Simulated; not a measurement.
Computed results, one entry a study.

Lattice dynamics of SnO2 monolayer (2H). The cell holds 3 atoms: 1 Sn and 2 O. Its edges and angles: a = 3.039 Å, b = 3.039 Å, c = 28.700 Å, α = 90.0°, β = 90.0°, γ = 120.0°. Vacuum lies along c. The calculation used DFT LDA, scalar-relativistic, plane waves, PAW, with cutoff 420 eV, 12×12×1 k-mesh, 6×6×1 q-mesh, fixed occupations in one of its runs. The space group after relaxation (within 0.01 Å) is P-6m2, the area per atom is 2.67 Å² and the gap on the k-mesh is 0.661 eV. The highest optical mode at the zone centre (no LO-TO term) is 648 cm⁻¹ and the lowest optical zone-centre mode is 68.0 cm⁻¹. The largest Born charge (third of the trace) is 2.94 e. The lowest mode on the q mesh (acoustic modes at Γ apart) is 13.8 cm⁻¹. The highest frequency on the path or at a solved wavevector is 648 cm⁻¹ and the imaginary modes on the 6×6×1 q mesh are none. It took 5 runs, 8.1 min in all on 8 threads of Arm Neoverse V2, shared host (the runs of this entry). The structure is a minimum as far as tested: no mode is imaginary at the 7 irreducible wavevectors of the 6×6×1 mesh, and the softest away from the acoustic zeros lies at 14 cm⁻¹. Without the field, the optical modes at Γ span 68 to 648 cm⁻¹. Values taken over the cell's volume include its vacuum. The program's warnings: phonon interpolation lacks quadrupole term, symmetry narrowed by fft grid and vibrations at or below zero. In a sheet or slab the interpolated bending branch near Γ is rough, since the rotational sum rule isn't imposed. Spin-orbit coupling is left out, which can matter for the heavy elements here. The starting cell was built on a prototype and not taken from a measurement. These are harmonic frequencies at zero temperature: anharmonic shifts, linewidths and thermal expansion are left out.

```xyz
3
Lattice="3.0394 0.0000 0.0000 -1.5197 2.6322 0.0000 0.0000 0.0000 28.7000" Properties=species:S:1:pos:R:3
Sn    0.0000    1.7548   10.0000
O     1.5197    0.8774   11.2085
O     1.5197    0.8774    8.7915
```

[Logs are printed without paths, hosts, clocks, repeated set-up lines and the standing remarks that a program may print on its own settings, such as how far it seeks lower states.]

[Hosts, paths, dates, database ids (printed as entryN), source tags and the programs' standing remarks are cut or masked in the printed files.]
